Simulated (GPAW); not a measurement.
# STM contrast on SbBr3 monolayer

Wanted: filled- and empty-state images of SbBr3 monolayer, with its work function.

Method: GPAW, PAW setups; layer in a repeated cell with vacuum, relaxation of atoms and in-plane cell, in the first sound run; inputs show where later runs differ, in GPAW 26.7.0.

## Step 1: The starting structure

The cell holds 8 atoms: 6 Br and 2 Sb. Cell: a = 6.432 Å, b = 6.432 Å, c = 18.933 Å, α = 90.0°, β = 90.0°, γ = 120.0°. Vacuum lies along c.

## Step 2: Relaxing the atoms

The atoms are relaxed first, since the surface dipole, and with it the work function, follows the positions of the outer layers.

run.py

```python
import json
import numpy as np
from ase import Atoms
from ase.filters import FrechetCellFilter
from ase.optimize import BFGS
from gpaw import GPAW, PW

slab = Atoms(
    ['Br', 'Br', 'Br', 'Sb', 'Sb', 'Br', 'Br', 'Br'],
    positions=[
        [4.11632, 0.00000, 8.00000],
        [-2.05816, 3.56484, 8.00000],
        [1.15772, 2.00522, 8.00000],
        [-0.00000, 3.71337, 9.46644],
        [3.21588, 1.85669, 9.46644],
        [2.31543, 0.00000, 10.93288],
        [-1.15772, 2.00522, 10.93288],
        [2.05816, 3.56484, 10.93288]],
    cell=[[6.43175, 0.0, 0.0], [-3.21588, 5.57006, 0.0], [0.0, 0.0, 18.9329]],
    pbc=[True, True, True])

slab.calc = GPAW(mode=PW(600), xc='PBE', kpts={'size': (6, 6, 1), 'gamma': True},
                 occupations={'name': 'fermi-dirac', 'width': 0.05}, nbands='160%',
                 convergence={'density': 1e-05}, maxiter=200,
                 symmetry={'tolerance': 1e-3}, txt='slab.txt')
result = {}
# The in-plane cell is free; stress needs a cell that repeats along all three vectors
path = []
opt = BFGS(FrechetCellFilter(slab, mask=[1, 1, 0, 0, 0, 1]), maxstep=0.2)
opt.attach(lambda: path.append((slab.get_potential_energy(), slab.positions.tolist(), slab.get_forces().tolist())))
result['relaxed'] = bool(opt.run(fmax=0.02, steps=45))
result['path'] = path
result['cell'] = slab.cell.tolist()
print('in-plane lattice', slab.cell.cellpar().round(4)[[0, 1, 5]])
energy = slab.get_potential_energy()
fermi = slab.calc.get_fermi_level()
v = slab.calc.get_electrostatic_potential().mean((0, 1)) - fermi
n = slab.calc.get_pseudo_density().mean((0, 1))
L = slab.cell[2, 2]
z = np.arange(len(v)) * L / len(v)
low, high = slab.positions[:, 2].min(), slab.positions[:, 2].max()
below, above = np.interp([low - 5.8, high + 5.8], z, v)
slopes = [np.interp(x, z, np.gradient(v, z)) for x in (low - 5.8, high + 5.8)]
eps = np.array([[slab.calc.get_eigenvalues(k, s) for k in range(len(slab.calc.get_ibz_k_points()))]
                for s in range(slab.calc.get_number_of_spins())]) - fermi
top, bottom = eps[eps < 0].max(), eps[eps > 0].min()
dipole = slab.get_dipole_moment()[2]
print(f'energy {energy:.4f} eV, Fermi level {fermi:.4f} eV, dipole {dipole:.5f} e A')
print(f'potential 5.8 A off the faces, from the Fermi level: lower {below:.4f} eV, upper {above:.4f} eV')
print(f'slope of the potential there: lower {slopes[0]:.5f}, upper {slopes[1]:.5f} eV/A')
print(f'nearest levels on the mesh: {top:.4f} and {bottom:.4f} eV')
print('magnetic moment', round(slab.get_magnetic_moment(), 3))
result.update(energy=energy, fermi=fermi, dipole=dipole, below=below, above=above, slopes=slopes, edges=[top, bottom],
              z=z.tolist(), v=v.tolist(), n=n.tolist(), positions=slab.positions.tolist(),
              forces=slab.get_forces(apply_constraint=False).tolist(), moments=slab.get_magnetic_moments().tolist())
json.dump(result, open('result.json', 'w'))
```

Launch:

```sh
OMP_NUM_THREADS=1 OPENBLAS_NUM_THREADS=1 python run.py
```

The program printed:

```text
Step          Energy          fmax
BFGS:    0      -18.714295        3.997259
BFGS:    1      -20.307138        3.163023
BFGS:    2      -23.014806        1.080463
BFGS:    3      -23.240573        0.596545
BFGS:    4      -23.269856        0.418470
BFGS:    5      -23.279484        0.359477
BFGS:    6      -23.310809        0.292646
BFGS:    7      -23.363203        0.368387
BFGS:    8      -23.443321        0.367201
BFGS:    9      -23.513126        0.236465
BFGS:   10      -23.538324        0.086064
BFGS:   11      -23.540776        0.059549
BFGS:   12      -23.541224        0.057361
BFGS:   13      -23.541831        0.054623
BFGS:   14      -23.543261        0.047954
BFGS:   15      -23.545952        0.052726
BFGS:   16      -23.549408        0.048889
BFGS:   17      -23.551458        0.023575
BFGS:   18      -23.551925        0.004858
in-plane lattice [  7.2045   7.2045 120.    ]
energy -23.5519 eV, Fermi level -3.0664 eV, dipole -0.00077 e A
potential 5.8 A off the faces, from the Fermi level: lower 5.6455 eV, upper 5.6460 eV
slope of the potential there: lower -0.00012, upper -0.00014 eV/A
nearest levels on the mesh: -1.1669 and 1.3276 eV
magnetic moment 0.0
```

Elapsed: 71 min, on 1 thread of Arm Neoverse V1, shared host; peak memory 1.2 GiB.

Numbers from this step:

- dipole along the normal: -7.67e-4 e·Å
- levels nearest the Fermi level on the mesh: -1.167, 1.328 eV from the Fermi level

The electrostatic potential energy of an electron (without an applied field's), less the Fermi level, planar mean by z:

```tsv
z (Å)	electrostatic potential energy of an electron (without an applied field's), less the Fermi level, planar mean (eV)
0.0	5.65
0.5	5.65
1.0	5.65
1.5	5.65
2.0	5.65
2.5	5.65
3.0	5.65
3.5	5.65
4.0	5.65
4.5	5.64
5.0	5.64
5.5	5.62
6.0	5.53
6.5	5.06
7.0	2.82
7.5	-4.97
8.0	-7.78
8.5	-1.14
9.0	-3.09
9.5	-7.25
10.0	-2.35
10.5	-1.65
11.0	-8.47
11.5	-3.63
12.0	3.35
12.5	5.18
13.0	5.55
13.5	5.63
14.0	5.64
14.5	5.65
15.0	5.65
15.5	5.65
16.0	5.65
16.5	5.65
17.0	5.65
17.5	5.65
18.0	5.65
18.5	5.65
```

The pseudo valence density, planar mean oscillates, so the rows of the table below give means over windows of 1 Å about each position, cut where the curve ends. Its maxima inside the range that stand out by 2 % of the span (Å: e/Å³): 8.2: 0.296, 9.5: 0.712, 10.7: 0.296. Its minima: 8.8: 0.227, 10.2: 0.227.

The pseudo valence density, planar mean by z; means over each step:

```tsv
z (Å)	pseudo valence density, planar mean (e/Å³)
4	1.8e-5
5	4.3e-4
6	0.0101
7	0.148
8	0.273
9	0.391
10	0.364
11	0.274
12	0.133
13	0.00835
14	3.3e-4
15	1.5e-5
```

The relaxation lowered the energy of the cell by 4.84 eV (energies extrapolated to zero smearing; the optimiser's log prints free energies). The largest force left on a free atom is 0.0023 eV/Å.

## Step 3: Plane waves, PBE

The work function is the vacuum plateau of the electrostatic potential less the Fermi level; a dipole layer lets the two faces have plateaus of their own.

This step: GPAW, PAW setups; slab in vacuum (GPAW 26.7.0).

The cell differs from the one that the last finished run ended in (c 18.933 → 19.307 Å).

run.py

```python
import json
import numpy as np
from ase import Atoms
from ase.dft.stm import STM
from gpaw import GPAW, PW

slab = Atoms(
    ['Br', 'Br', 'Br', 'Sb', 'Sb', 'Br', 'Br', 'Br'],
    positions=[
        [4.62230, 0.00000, 8.00000],
        [-2.31115, 4.00303, 8.00000],
        [1.29112, 2.23627, 8.00000],
        [0.00000, 4.15953, 9.65333],
        [3.60226, 2.07977, 9.65333],
        [2.58222, 0.00000, 11.30667],
        [-1.29111, 2.23627, 11.30667],
        [2.31115, 4.00303, 11.30667]],
    cell=[[7.20452, 0.0, 0.0], [-3.60226, 6.23929, 0.0], [0.0, 0.0, 19.3067]],
    pbc=[True, True, False])

slab.calc = GPAW(mode=PW(400), xc='PBE', kpts={'size': (6, 6, 1), 'gamma': True},
                 occupations={'name': 'fermi-dirac', 'width': 0.05}, nbands='160%',
                 convergence={'density': 1e-05}, maxiter=200,
                 poissonsolver={'dipolelayer': 'xy'},
                 symmetry={'tolerance': 1e-3}, txt='slab.txt')
result = {}
energy = slab.get_potential_energy()
fermi = slab.calc.get_fermi_level()
v = slab.calc.get_electrostatic_potential().mean((0, 1)) - fermi
n = slab.calc.get_pseudo_density().mean((0, 1))
L = slab.cell[2, 2]
z = np.arange(len(v)) * L / len(v)
low, high = slab.positions[:, 2].min(), slab.positions[:, 2].max()
below, above = np.interp([low - 5.8, high + 5.8], z, v)
slopes = [np.interp(x, z, np.gradient(v, z)) for x in (low - 5.8, high + 5.8)]
eps = np.array([[slab.calc.get_eigenvalues(k, s) for k in range(len(slab.calc.get_ibz_k_points()))]
                for s in range(slab.calc.get_number_of_spins())]) - fermi
top, bottom = eps[eps < 0].max(), eps[eps > 0].min()
dipole = slab.get_dipole_moment()[2]
print(f'energy {energy:.4f} eV, Fermi level {fermi:.4f} eV, dipole {dipole:.5f} e A')
print(f'potential 5.8 A off the faces, from the Fermi level: lower {below:.4f} eV, upper {above:.4f} eV')
print(f'slope of the potential there: lower {slopes[0]:.5f}, upper {slopes[1]:.5f} eV/A')
print(f'nearest levels on the mesh: {top:.4f} and {bottom:.4f} eV')
print('magnetic moment', round(slab.get_magnetic_moment(), 3))
result.update(energy=energy, fermi=fermi, dipole=dipole, below=below, above=above, slopes=slopes, edges=[top, bottom],
              z=z.tolist(), v=v.tolist(), n=n.tolist(), positions=slab.positions.tolist(),
              forces=slab.get_forces(apply_constraint=False).tolist(), moments=slab.get_magnetic_moments().tolist())

# Images need the states of the whole zone, up to time reversal
slab.calc = slab.calc.fixed_density(symmetry={'point_group': False}, txt='states.txt', nbands='220%',
                                    convergence={'bands': 'CBM+0.8'})
stm = STM(slab)
result['stm'] = []
for bias in [-0.5, 0.5]:
    height = high + 4.0
    current = stm.get_averaged_current(bias, height)
    x, y, h = stm.scan(bias, current)
    i, f = divmod(height / L * stm.ldos.shape[2], 1)
    I = abs((1 - f) * stm.ldos[:, :, int(i)] + f * stm.ldos[:, :, int(i) + 1])
    print(f'bias {bias} V: mean current at 4.0 A {current:.4e}, corrugation {np.ptp(h):.4f} A')
    result['stm'].append(dict(bias=bias, current=current, h=(h - high).tolist(), I=I.tolist()))
json.dump(result, open('result.json', 'w'))
```

The program printed:

```text
energy -23.2817 eV, Fermi level -2.8373 eV, dipole -0.00102 e A
potential 5.8 A off the faces, from the Fermi level: lower 5.3652 eV, upper 5.3692 eV
slope of the potential there: lower -0.00000, upper 0.00000 eV/A
nearest levels on the mesh: -1.4463 and 1.0492 eV
magnetic moment 0.0
bias -0.5 V: mean current at 4.0 A 0.0000e+00, corrugation 0.0000 A
bias 0.5 V: mean current at 4.0 A 0.0000e+00, corrugation 0.0000 A
```

It took 9.6 min on 1 thread; peak memory 1.1 GiB.

Numbers from this step:

```
dipole along the normal                    : -0.001020 e·Å
levels nearest the Fermi level on the mesh : -1.446, 1.049 eV from the Fermi level
upper work function                        : 5.369 eV
lower work function                        : 5.365 eV
upper ionisation energy                    : 6.816 eV
```

Table of electrostatic potential energy of an electron (without an applied field's), less the Fermi level, planar mean by z:

```tsv
z (Å)	electrostatic potential energy of an electron (without an applied field's), less the Fermi level, planar mean (eV)
0	5.37
1	5.37
2	5.37
3	5.37
4	5.36
5	5.36
6	5.30
7	3.78
8	-9.15
9	-1.63
10	-4.84
11	-6.27
12	1.30
13	5.20
14	5.36
15	5.37
16	5.37
17	5.37
18	5.37
19	5.37
```

The pseudo valence density, planar mean by z:

```tsv
z (Å)	pseudo valence density, planar mean (e/Å³)
0.00	0
0.43	0
1.07	0
1.50	0
2.15	0
2.57	0
3.00	0
3.65	2.5e-6
4.08	8.7e-6
4.72	6.3e-5
5.15	2.4e-4
5.58	9.4e-4
6.22	0.00732
6.65	0.0290
7.29	0.179
7.72	0.270
8.15	0.273
8.80	0.238
9.22	0.325
9.87	0.559
10.30	0.231
10.94	0.297
11.37	0.257
11.80	0.249
12.44	0.0567
12.87	0.0146
13.51	0.00186
13.94	4.8e-4
14.37	1.2e-4
15.02	1.6e-5
15.45	4.2e-6
16.09	8.5e-7
16.52	0
16.95	0
17.59	0
18.02	0
18.66	0
19.09	0
```

The layer is gapped, so the Fermi level lies somewhere inside the gap, set by smearing and numerics, and these work functions are no property of the material; the band edges below the vacuum level are. The potential is flat to 3.7e-6 eV/Å where it is read, so the vacuum is wide enough. At -0.5 and 0.5 V the search found no usable constant-current contour near the set height, since the window lies inside the gap and carries no current, so the printed corrugation is no image; it is left out.

## Step 4: What came out

```yaml
work_function_both_faces_fermi_level_placed_in_the_gap_by_the_smearing: 5.37 eV
ionisation_energy_from_the_upper_face_highest_filled_level_on_the_mesh: 6.82 eV
electron_affinity_from_the_upper_face_lowest_empty_kohn_sham_level_on_the_mesh: 4.32 eV
dipole_along_the_normal: -0.00102 e Å
```

What this shows: With plane waves and PBE the ionisation energy from the upper face is 6.82 eV and the Kohn-Sham electron affinity 4.32 eV. The levels nearest the Fermi level on the mesh lie 2.50 eV apart, so the slab is gapped there: the smearing puts the Fermi level inside the gap, and from either face the ionisation energy is the work function plus 1.4 eV. Both are Kohn-Sham levels on the mesh, and semilocal gaps are too small, so the affinity tends to come out too large and the ionisation energy too small. The starting lattice was a guess from atomic radii; the relaxation moved it by 12 %. With elements this heavy, spin-orbit coupling can move band edges by tenths of an eV. The small printed dipole stands for a step of 4.1 meV from the lower to the upper face, and the probes find 4.1 meV; values this small are near the numerical noise of both. The layer's cell and atoms come from the relaxation; spin-orbit coupling and temperature are left out.

[Logs are printed without paths, hosts, clocks, repeated set-up lines and the standing remarks that a program may print on its own settings, such as how far it seeks lower states.]

[Hosts, paths, dates, database ids (printed as entryN), source tags and the programs' standing remarks are cut or masked in the printed files.]
